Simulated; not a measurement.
**LaCuSeO (P4/nmm): converging the G0W0 gap**

Aim: see how the G0W0 gap of LaCuSeO (P4/nmm) on r2SCAN moves with empty bands and screening cutoff, and what each rung costs.

Calculated with an electronic-structure code; G0W0 on r2SCAN, plane waves, PAW; PAW set soft_1.

In doubt: one-shot GW on d or f shells is unsure, so the values of those runs are not to be relied on.

## (1) Starting point

The structure is tetragonal, space group P4/nmm (No. 129). Conventional cell: a = 4.067 Å, b = 4.067 Å, c = 8.797 Å, α = 90.00°, β = 90.00°, γ = 90.00°. La has 4 O at 2.38 Å and 4 Se at 3.33 Å nearest. Nearest to Cu lie 4 Se at 2.52 Å. Nearest to Se lie 4 Cu at 2.52 Å and 4 La at 3.33 Å. Nearest to O lie 4 La at 2.38 Å. Farther neighbours and most contacts between anions are not listed.

The cell and positions come from the Crystallography Open Database and are kept as given unless a step says otherwise. Spin-orbit coupling is left out unless a step names it.

## (2) 153 empty bands, screening to 60 eV

G0W0 replaces the xc potential by the self-energy, built once from these orbitals. Only a window of levels is corrected, while the sums run over the empty bands that the input names. This step takes PAW set soft_1 files.

Contents of input.yaml:

```yaml
crystal:
  lattice:
    - [4.06712, 0.0, 0.0]
    - [0.0, 4.06712, 0.0]
    - [0.0, 0.0, 8.7975]
  atoms:
    - { symbol: La, position: [0.5, 0.0, 0.1398] }
    - { symbol: La, position: [0.0, 0.5, 0.8602] }
    - { symbol: Cu, position: [0.5, 0.5, 0.5] }
    - { symbol: Cu, position: [0.0, 0.0, 0.5] }
    - { symbol: Se, position: [0.5, 0.0, 0.6698] }
    - { symbol: Se, position: [0.0, 0.5, 0.3302] }
    - { symbol: O, position: [0.5, 0.5, 0.0] }
    - { symbol: O, position: [0.0, 0.0, 0.0] }
kpoints:
  mp_grid: { grid: [4, 4, 2] }
hamiltonian:
  xc: r2scan
  pseudopotentials: { kind: paw, paw: { folder: soft_1 } }
scf:
  occupations: { method: fixed }
gw:
  n_empty_bands: 153
  ecut_chi: 60
  qp_bands: [v2, c2]
  qp_kpoints: band_edges
  screening: { model: contour_deformation }
```

Launch:

```
> dft run input.yaml --threads 2 --pin off --max-ram 92160MiB --backend cuda --events-out ev --progress --plain --runs-dir out --devices 1 --max-vram 13GiB
```

Numbers of over 12 decimals in the logs are rounded to 6 here.

The program printed:

```text
GPUs: using 1 of 1 available (devices: 1).
Engine: dft, x86_64-unknown-linux-gnu
Pseudopotentials: kind: paw
Pseudopotential: La, paw, valence charge 11, recommended cutoff 500 eV (meta_gga), soft_1/La.paw
Pseudopotential: Cu, paw, valence charge 19, recommended cutoff 500 eV (meta_gga), soft_1/Cu.paw
Pseudopotential: Se, paw, valence charge 16, recommended cutoff 500 eV (meta_gga), soft_1/Se.paw
Pseudopotential: O, paw, valence charge 6, recommended cutoff 500 eV (meta_gga), soft_1/O.paw
Functional definition: r2SCAN
  parameter k0 = 0.174
  parameter k1 = 0.065
  parameter a1 = 4.9479
  exchange = r2scan_x(k0 = k0, k1 = k1, a1 = a1)
  correlation = r2scan_c
device memory: the entry about to start is reckoned to put 2.4 GiB on a device that reports 48.4 GiB free (of which the cap on the GPU budget leaves the run 13.0 GiB)
GPU FFT provider: cuFFT
GPU libraries: cuBLAS 13.8.2, cuFFT 12.4.0, cuSOLVER 12.3.4
Crystal: 8 atoms, lattice volume = 145.524 Å³
Basis set: ecut = 500 eV, 3729 PW (Γ), exchange–correlation on 120×120×288 points (64 copies of the dense FFT grid, shifted against one another)
Bands: 63, of which v1, the nominal top of the filled ones, is band 52 counted from 1 (51 counted from 0)
Symmetry: 16 space group operations
Space group: P4/nmm (ITA 129), of the structure as read, at distance tolerance 5.3e-5 Å
k-points: 12 of 32
Non-local potential: La, projectors of the file, l = 0: 3, l = 1: 2, l = 2: 2, l = 3: 3
Non-local potential: Cu, projectors of the file, l = 0: 3, l = 1: 2, l = 2: 3, l = 3: 1
Non-local potential: Se, projectors of the file, l = 0: 2, l = 1: 2, l = 2: 3, l = 3: 1
Non-local potential: O, projectors of the file, l = 0: 2, l = 1: 2, l = 2: 1
PAW form: soft (Blöchl's): semilocal exchange-correlation on the pseudo side does not see the compensation charge
PAW frozen core: La, regenerated for the run's functional (the file was generated under x = pbe(κ = 0.804, μ = 0.219515), c = pbe(β = 0.066725))
PAW frozen core: Cu, regenerated for the run's functional (the file was generated under x = pbe(κ = 0.804, μ = 0.219515), c = pbe(β = 0.066725))
PAW frozen core: Se, regenerated for the run's functional (the file was generated under x = pbe(κ = 0.804, μ = 0.219515), c = pbe(β = 0.066725))
PAW frozen core: O, regenerated for the run's functional (the file was generated under x = pbe(κ = 0.804, μ = 0.219515), c = pbe(β = 0.066725))
PAW one-centre angular grid: La, 974 points (default); XC on 160 Gauss nodes
PAW one-centre angular grid: Cu, 590 points (default); XC on 160 Gauss nodes
PAW one-centre angular grid: Se, 590 points (default); XC on 160 Gauss nodes
PAW one-centre angular grid: O, 302 points (default); XC on 160 Gauss nodes
Initial density: superposition of atomic densities (chi_scale 0.1, normalization cell, long waves kept (reshape's long-wave potential 0.39 eV rms))
Initial wavefunctions: pseudopotential atomic-orbital guess
GPU buffer pool allocated for 64800 grid points (all kernels)
GPU transforms: local potential and band sums: pruned to the plane-wave sphere, on 30×30×72
Functional: x = r2scan, c = r2scan; τ floored in thin density (d = 2e-4 eV/Å³)
SCF iter   1: F=—  HF=-37898.363892 eV  |F-HF|=—  |Δ(HF+E_count)|=         —  Δρ=4.88e-2  dr2=3.72e0  dr2_τ=6.30e-2  ethr=3.10e-3  ⟨swp⟩=5.1  Hψ=2365  notcnv=0  defer=47
preconditioner: auto → Resta (q_TF=auto, 2.580 Å⁻¹)  ε∞=7.3  [insulator: Δε(μ)=1.489 eV  Ē_g=9.820 eV  n_scr=38 (ndim 8)  ℏωp=24.6 eV  f_vac=0.000  ε∞_Penn≈7.3]
SCF iter   2: F=—  HF=-37898.246874 eV  |F-HF|=—  |Δ(HF+E_count)|=   1.17e-1  Δρ=2.92e-2  dr2=1.03e0  dr2_τ=3.99e-2  ethr=3.10e-3  ⟨swp⟩=2.8  Hψ=1234  notcnv=0  defer=89
SCF iter   3: F=—  HF=-37898.278069 eV  |F-HF|=—  |Δ(HF+E_count)|=   3.12e-2  Δρ=1.86e-2  dr2=4.83e-1  dr2_τ=1.30e-2  ethr=9.93e-4  ⟨swp⟩=3.1  Hψ=1248  notcnv=0  defer=105
SCF iter   4: F=—  HF=-37898.272125 eV  |F-HF|=—  |Δ(HF+E_count)|=   5.94e-3  Δρ=1.64e-2  dr2=2.42e-1  dr2_τ=1.30e-2  ethr=4.64e-4  ⟨swp⟩=3.0  Hψ=1382  notcnv=0  defer=102
SCF iter   5: F=—  HF=-37898.238802 eV  |F-HF|=—  |Δ(HF+E_count)|=   3.33e-2  Δρ=2.56e-3  dr2=1.16e-2  dr2_τ=2.98e-4  ethr=2.33e-4  ⟨swp⟩=2.8  Hψ=1108  notcnv=0  defer=107
SCF iter   6: F=—  HF=-37898.240555 eV  |F-HF|=—  |Δ(HF+E_count)|=   1.75e-3  Δρ=1.09e-3  dr2=2.04e-3  dr2_τ=3.80e-5  ethr=1.12e-5  ⟨swp⟩=2.5  Hψ=1037  notcnv=0  defer=108
SCF iter   7: F=—  HF=-37898.241171 eV  |F-HF|=—  |Δ(HF+E_count)|=   6.16e-4  Δρ=4.63e-4  dr2=4.35e-4  dr2_τ=2.32e-5  ethr=1.96e-6  ⟨swp⟩=3.0  Hψ=1065  notcnv=0  defer=108
SCF iter   8: F=—  HF=-37898.241099 eV  |F-HF|=—  |Δ(HF+E_count)|=   7.13e-5  Δρ=2.28e-4  dr2=6.92e-5  dr2_τ=4.80e-6  ethr=4.18e-7  ⟨swp⟩=2.0  Hψ=1238  notcnv=0  defer=108
SCF iter   9: F=—  HF=-37898.241102 eV  |F-HF|=—  |Δ(HF+E_count)|=   2.15e-6  Δρ=1.25e-4  dr2=1.80e-5  dr2_τ=4.80e-7  ethr=6.66e-8  ⟨swp⟩=2.0  Hψ=1231  notcnv=0  defer=106
SCF iter  10: F=—  HF=-37898.241108 eV  |F-HF|=—  |Δ(HF+E_count)|=   6.68e-6  Δρ=2.02e-5  dr2=9.54e-7  dr2_τ=3.13e-8  ethr=1.73e-8  ⟨swp⟩=2.0  Hψ=1059  notcnv=0  defer=107
SCF iter  11: F=—  HF=-37898.241108 eV  |F-HF|=—  |Δ(HF+E_count)|=   2.00e-7  Δρ=6.55e-6  dr2=7.02e-8  dr2_τ=5.61e-9  ethr=9.62e-11  ⟨swp⟩=10.6  Hψ=3449  notcnv=0
[...]
device memory: the entry about to start is reckoned to put 2.8 GiB (of the 2.9 GiB reckoned in all, the device holds 0.1 GiB already) on a device that reports 54.9 GiB free (of which the cap on the GPU budget leaves the run 12.9 GiB)
NSCF: frozen V_eff on 12 k-points
the band table was solved once the SCF had ended and its energy, with any forces and stress, was formed, with the checks that follow a solve (2885 applications of the Hamiltonian). They found nothing against the state; the energy, forces and stress were not computed again (output.eigenvalues in the input reference)
device memory: the entry about to start is reckoned to put 1.9 GiB on a device that reports 55.0 GiB free (of which the cap on the GPU budget leaves the run 13.0 GiB)
NSCF: frozen V_eff on 12 k-points
G₀W₀ screening: q 1/12
[... further progress lines ...]
SCF converged after 12 iterations
Free energy (F): -37898.241108 eV
Harris-Foulkes:  -37898.241108 eV  (|F-HF|=1.99e-9)
Internal energy: -37898.241108 eV  (E = F + TS)
E sigma→0 (E₀):  -37898.241108 eV
Fermi energy:    11.608830 eV
--- Per-component energies (eV) ---
  E_band       = -1666.646044
  E_kinetic    = 1456.067500
  E_local      = -20632.092655  (includes V_loc(G=0)·N_el)
  E_nonlocal   = 1385.673833
  E_hartree    = 9603.040970
  E_xc         = -700.828201
  E_vxc        = -897.604656  (∫ρ·V_xc dr)
  E_paw        = -19168.943471  (= ΣΔE_a)
  E_vpaw       = -2234.491693  (= ΣTr[D̂ρ^β])
  E_aug_tail   = 0.001355  (compensation charges beyond the density's cutoff)
  E_vtau       = 49.722313  (kinetic-family band-sum trace: ∫τ·v_τ [+ j·A + Jᵃ·Aᵃ] dr)
  E_ewald      = -9837.101271
  E_core_change = -4.059170  (= ΣΔE_core)
  E_smearing   = -0.000000  (= −TS)
  E_closure    = 0.000000  (closes the sum)
  Σ components = -37898.241108   (vs F -37898.241108, Δ=0.00e0)
--- Band table (eV; the first three rows and the last of 12) ---
  k-point 0: bands = [... 48 lower, 10.3046, 11.0790, 11.6088, 11.6088, 13.4986, 13.6478, 14.0498, 14.1650, ... 7 higher]
  k-point 1: bands = [... 48 lower, 10.3046, 10.6447, 11.5049, 11.5049, 13.5944, 13.9681, 14.1311, 14.1753, ... 7 higher]
  k-point 2: bands = [... 48 lower, 10.5616, 10.8674, 10.9502, 11.3855, 14.0500, 14.0553, 14.5997, 14.8464, ... 7 higher]
  k-point 11: bands = [... 48 lower, 9.7705, 9.7705, 10.4375, 10.4375, 14.5204, 14.5204, 14.8694, 14.8694, ... 7 higher]
--- G₀W₀: contour deformation, 7 samples at zero and on the imaginary axis and 1 off it, 32 q-points, 153 empty bands' worth ---
  eigenvalues of the whole cell's RPA ε∞ on this k-mesh (on a slab, of 1 + 4πα/V) = 6.0159, 7.5928, 7.5928; static W/v taken at q = 0 is 0.140750
  bands read: the sum over 205 bands ends inside a degenerate multiplet in 6 slots, whose members it reads at an even weight; the widest, k=4: bands 205 to 206 (counted from 1) at 1/2 each
  gw.qp_kpoints: band_edges: 12 of 12 stored k-points solved, in 2 passes; an edge of the gap read off the rows below is read off those points alone
  `?` marks the rows in doubt; gw_qp.tsv's column doubts and the gw_qp event give each row's grounds
    ik  band        ε_KS         Σx   Σc(E_QP)       V_xc       Z   E_QP_lin       E_QP  E_QP is
     0    51     11.6088   -32.4169     4.5826   -27.7032  0.7396    11.4774    11.4777  root
     0    52     11.6088   -32.4169     4.5826   -27.7032  0.7396    11.4774    11.4777  root
     0    53     13.4986   -12.7987    -4.1835   -18.1643  0.7807    14.7054    14.6807  root
     0    54     13.6478    -9.0479    -3.8885   -13.4744  0.8015    14.1897    14.1858  root
     1    51     11.5049   -32.6501     4.6258   -27.8746  0.7366    11.3548    11.3552  root
     1    52     11.5049   -32.6501     4.6258   -27.8746  0.7366    11.3548    11.3552  root
     1    53     13.5944   -10.0253    -4.9373   -16.3388  0.7842    15.0110    14.9707  root
     1    54     13.9681   -14.6991    -4.9870   -21.4659  0.7648    15.8406    15.7479  root
     2    51     10.9502   -31.6604     4.7920   -26.6803  0.7292    10.7613    10.7620  root
     2    52     11.3855   -32.3357     4.6393   -27.5645  0.7357    11.2533    11.2536  root
     2    53     14.0500   -13.6753    -4.6539   -19.8199  0.7704    15.5926    15.5407  root
     2    54     14.0553   -11.2899    -4.5523   -17.0892  0.7818    15.3335    15.3023  root
     3    51     11.0165   -34.4446     5.2639   -28.9752  0.7212    10.8101    10.8110  root
     3    52     11.2767   -32.7451     4.7527   -27.8210  0.7318    11.1047    11.1053  root
     3    53     14.0471   -11.5617    -4.4811   -17.2705  0.7810    15.3049    15.2747  root
     3    54     14.1220   -13.7966    -4.6293   -19.8928  0.7698    15.6387    15.5889  root
     4    51     10.9183   -34.4513     5.3307   -28.9063  0.7193    10.7031    10.7041  root
     4    52     10.9183   -34.4513     5.3307   -28.9063  0.7193    10.7031    10.7041  root
     4    53     14.0356   -11.5728    -4.3429   -17.0669  0.7829    15.2116    15.1869  root
     4    54     14.0356   -11.5728    -4.3429   -17.0669  0.7829    15.2116    15.1869  root
     5    51     10.9579   -34.5764     5.3267   -29.0520  0.7200    10.7594    10.7603  root
     5    52     10.9579   -34.5764     5.3267   -29.0520  0.7200    10.7594    10.7603  root
     5    53     14.0757   -11.7469    -4.4581   -17.4215  0.7813    15.3210    15.2922  root
     5    54     14.0757   -11.7469    -4.4581   -17.4215  0.7813    15.3210    15.2922  root
[...]
9    53     14.3581   -13.8731    -5.3012   -20.9564  0.7630    16.2429    16.1402  root ?
     9    54     14.3581   -13.8731    -5.3012   -20.9564  0.7630    16.2429    16.1402  root ?
    10    51     10.4391   -45.5038     8.0087   -37.1319  0.6717    10.0720    10.0760  root
    10    52     10.4391   -45.5038     8.0087   -37.1319  0.6717    10.0720    10.0760  root
    10    53     14.2946   -13.0046    -3.6634   -17.5355  0.7830    15.1746    15.1622  root
    10    54     14.2946   -13.0046    -3.6634   -17.5355  0.7830    15.1746    15.1622  root
    11    51     10.4375   -45.5078     8.0125   -37.1319  0.6716    10.0701    10.0741  root
    11    52     10.4375   -45.5078     8.0125   -37.1319  0.6716    10.0701    10.0741  root
    11    53     14.5204   -14.2397    -4.7190   -20.4065  0.7660    16.0211    15.9683  root
    11    54     14.5204   -14.2397    -4.7190   -20.4065  0.7660    16.0211    15.9683  root
```

Run time: 28 s. Hardware: 1 × NVIDIA H100 80GB HBM3 (shared by 6 runs) with 2 threads of AMD EPYC 7R13 (Zen 3), shared host; peak memory 1.5 GiB.

Reading the cycles: dr2 is the Hartree energy of the density residual (eV), the measure of convergence; HF is the Harris–Foulkes estimate of the energy, which meets the free energy F at convergence.

This step gave:

```
bands summed                                 : 205
RPA ε∞ on this mesh (eigenvalues)            : 6.016, 7.593, 7.593
plane waves in the screening matrix          : 159
q-points in the mesh                         : 32
G0W0 gap on the mesh                         : 2.708 eV
k of the valence top                         : 0, 0, 0
k of the conduction bottom                   : 0, 0, 0
starting gap on the mesh                     : 1.890 eV
Z at the valence top                         : 0.7396
Z at the conduction bottom                   : 0.8015
least direct G0W0 gap on the computed points : 2.708 eV
```

The gap on the mesh goes from 1.89 eV to 2.71 eV, a correction of +0.82 eV, though a band edge has moved to another state.

## (3) 434 empty bands, screening to 120 eV

Another rung: the empty bands reach about as high as the screening cutoff, so the two stay in balance.

input.yaml: that of step 2 with these lines changed.

```diff
@@ -22,4 +22,4 @@
 gw:
-  n_empty_bands: 153
-  ecut_chi: 60
+  n_empty_bands: 434
+  ecut_chi: 120
   qp_bands: [v2, c2]
```

The program printed:

```text
GPUs: using 1 of 1 available (devices: 1).
[...]
GPU FFT provider: cuFFT
GPU libraries: cuBLAS 13.8.2, cuFFT 12.4.0, cuSOLVER 12.3.4
Crystal: 8 atoms, lattice volume = 145.524 Å³
Basis set: ecut = 500 eV, 3729 PW (Γ), exchange–correlation on 120×120×288 points (64 copies of the dense FFT grid, shifted against one another)
Bands: 63, of which v1, the nominal top of the filled ones, is band 52 counted from 1 (51 counted from 0)
Symmetry: 16 space group operations
[...]
k-points: 12 of 32
[...]
GPU buffer pool allocated for 64800 grid points (all kernels)
[...]
SCF iter   1: F=—  HF=-37898.363892 eV  |F-HF|=—  |Δ(HF+E_count)|=         —  Δρ=4.88e-2  dr2=3.72e0  dr2_τ=6.30e-2  ethr=3.10e-3  ⟨swp⟩=5.1  Hψ=2365  notcnv=0  defer=47
[...]
SCF iter  12: F=-37898.241108 eV  HF=-37898.241108 eV  |F-HF|=1.99e-9  |Δ(HF+E_count)|=   1.73e-8  Δρ=1.97e-6  dr2=4.94e-9  dr2_τ=1.84e-10  ethr=6.75e-11  ⟨swp⟩=3.4  Hψ=1590  notcnv=0
SCF 1 converged in 12 iterations: F = -37898.241108 eV  dr2 = 4.94e-9
[...]
NSCF: frozen V_eff on 12 k-points
[...]
G₀W₀ screening: q 1/12
[... further progress lines ...]
SCF converged after 12 iterations
Free energy (F): -37898.241108 eV
[...]
Internal energy: -37898.241108 eV  (E = F + TS)
E sigma→0 (E₀):  -37898.241108 eV
Fermi energy:    11.608830 eV
[...]
--- Band table (eV; the first three rows and the last of 12) ---
  k-point 0: bands = [... 48 lower, 10.3046, 11.0790, 11.6088, 11.6088, 13.4986, 13.6478, 14.0498, 14.1650, ... 7 higher]
  k-point 1: bands = [... 48 lower, 10.3046, 10.6447, 11.5049, 11.5049, 13.5944, 13.9681, 14.1311, 14.1753, ... 7 higher]
  k-point 2: bands = [... 48 lower, 10.5616, 10.8674, 10.9502, 11.3855, 14.0500, 14.0553, 14.5997, 14.8464, ... 7 higher]
  k-point 11: bands = [... 48 lower, 9.7705, 9.7705, 10.4375, 10.4375, 14.5204, 14.5204, 14.8694, 14.8694, ... 7 higher]
[...]
0    51     11.6088   -32.4169     4.5890   -27.7032  0.7349    11.4839    11.4841  root
     0    52     11.6088   -32.4169     4.5890   -27.7032  0.7349    11.4839    11.4841  root
     0    53     13.4986   -12.7987    -4.3969   -18.1643  0.7781    14.4829    14.4672  root
     0    54     13.6478    -9.0479    -4.1813   -13.4744  0.8001    13.8938    13.8931  root
     1    51     11.5049   -32.6501     4.6513   -27.8746  0.7322    11.3804    11.3807  root
     1    52     11.5049   -32.6501     4.6513   -27.8746  0.7322    11.3804    11.3807  root
     1    53     13.5944   -10.0253    -5.2182   -16.3388  0.7817    14.7133    14.6899  root
     1    54     13.9681   -14.6991    -5.2380   -21.4659  0.7613    15.5536    15.4970  root
[...]
11    51     10.4375   -45.5078     8.3380   -37.1319  0.6674    10.3995    10.3996  root
    11    52     10.4375   -45.5078     8.3380   -37.1319  0.6674    10.3995    10.3996  root
    11    53     14.5204   -14.2397    -4.9509   -20.4065  0.7624    15.7709    15.7364  root
    11    54     14.5204   -14.2397    -4.9509   -20.4065  0.7624    15.7709    15.7364  root
```

Elapsed: 33 s, on 1 × NVIDIA H100 80GB HBM3 (shared by 6 runs) with 2 threads; peak memory 2.1 GiB; 41 s of CPU time.

Numbers from this step:

| Property | Result |
| --- | --- |
| bands summed | 486 |
| RPA ε∞ on this mesh (eigenvalues) | 6.007, 7.587, 7.587 |
| plane waves in the screening matrix | 427 |
| q-points in the mesh | 32 |
| G0W0 gap on the mesh | 2.409 eV |
| k of the valence top | 0, 0, 0 |
| k of the conduction bottom | 0, 0, 0 |
| starting gap on the mesh | 1.890 eV |
| Z at the valence top | 0.7349 |
| Z at the conduction bottom | 0.8001 |
| least direct G0W0 gap on the computed points | 2.409 eV |

Against the run with 4×4×2 mesh, 153 empty bands, screening to 60 eV, PAW set soft_1 files, the gap moves by −0.30 eV.

## (4) 934 empty bands, screening to 200 eV

input.yaml: that of step 3 with these lines changed.

```diff
@@ -22,4 +22,4 @@
 gw:
-  n_empty_bands: 434
-  ecut_chi: 120
+  n_empty_bands: 934
+  ecut_chi: 200.0
   qp_bands: [v2, c2]
```

The program printed:

```text
GPUs: using 1 of 1 available (devices: 1).
[...]
GPU FFT provider: cuFFT
GPU libraries: cuBLAS 13.8.2, cuFFT 12.4.0, cuSOLVER 12.3.4
Crystal: 8 atoms, lattice volume = 145.524 Å³
Basis set: ecut = 500 eV, 3729 PW (Γ), exchange–correlation on 120×120×288 points (64 copies of the dense FFT grid, shifted against one another)
Bands: 63, of which v1, the nominal top of the filled ones, is band 52 counted from 1 (51 counted from 0)
[...]
1    54     13.9681   -14.6991    -5.3467   -21.4659  0.7599    15.4350    15.3883  root
[...]
11    51     10.4375   -45.5078     8.3273   -37.1319  0.6656    10.3888    10.3889  root
    11    52     10.4375   -45.5078     8.3273   -37.1319  0.6656    10.3888    10.3889  root
    11    53     14.5204   -14.2397    -5.0595   -20.4065  0.7610    15.6556    15.6277  root
    11    54     14.5204   -14.2397    -5.0595   -20.4065  0.7610    15.6556    15.6277  root
[key lines of the parts left out:]
SCF converged after 12 iterations
Free energy (F): -37898.241108 eV
Fermi energy:    11.608830 eV
```

Elapsed: 2.9 min, on 1 × NVIDIA H100 80GB HBM3 (shared by 6 runs) with 2 threads; peak memory 3.9 GiB.

Numbers from this step:

```
bands summed                                 : 986
RPA ε∞ on this mesh (eigenvalues)            : 5.999, 7.576, 7.576
plane waves in the screening matrix          : 945
G0W0 gap on the mesh                         : 2.360 eV
k of the valence top                         : 0, 0, 0
k of the conduction bottom                   : 0, 0, 0
starting gap on the mesh                     : 1.890 eV
least direct G0W0 gap on the computed points : 2.360 eV
```

Against the run with 4×4×2 mesh, 434 empty bands, screening to 120 eV, PAW set soft_1 files, the gap moves by −0.05 eV.

[end of part 1 of 2]

[Paths, hosts, dates, memory and timing lines, banners, echoed tables and standing remarks are left out of the program output.]

[Logs are printed without paths, hosts, clocks, repeated set-up lines and the standing remarks that a program may print on its own settings, such as how far it seeks lower states.]

[Runs of the session that timed out or met a known fault of the program may be left out.]

[Cells called generated may have been cut or substituted from an entry of the Crystallography Open Database or the Materials Project.]

[Hosts, paths, dates, database ids (printed as entryN), source tags and the programs' standing remarks are cut or masked in the printed files.]
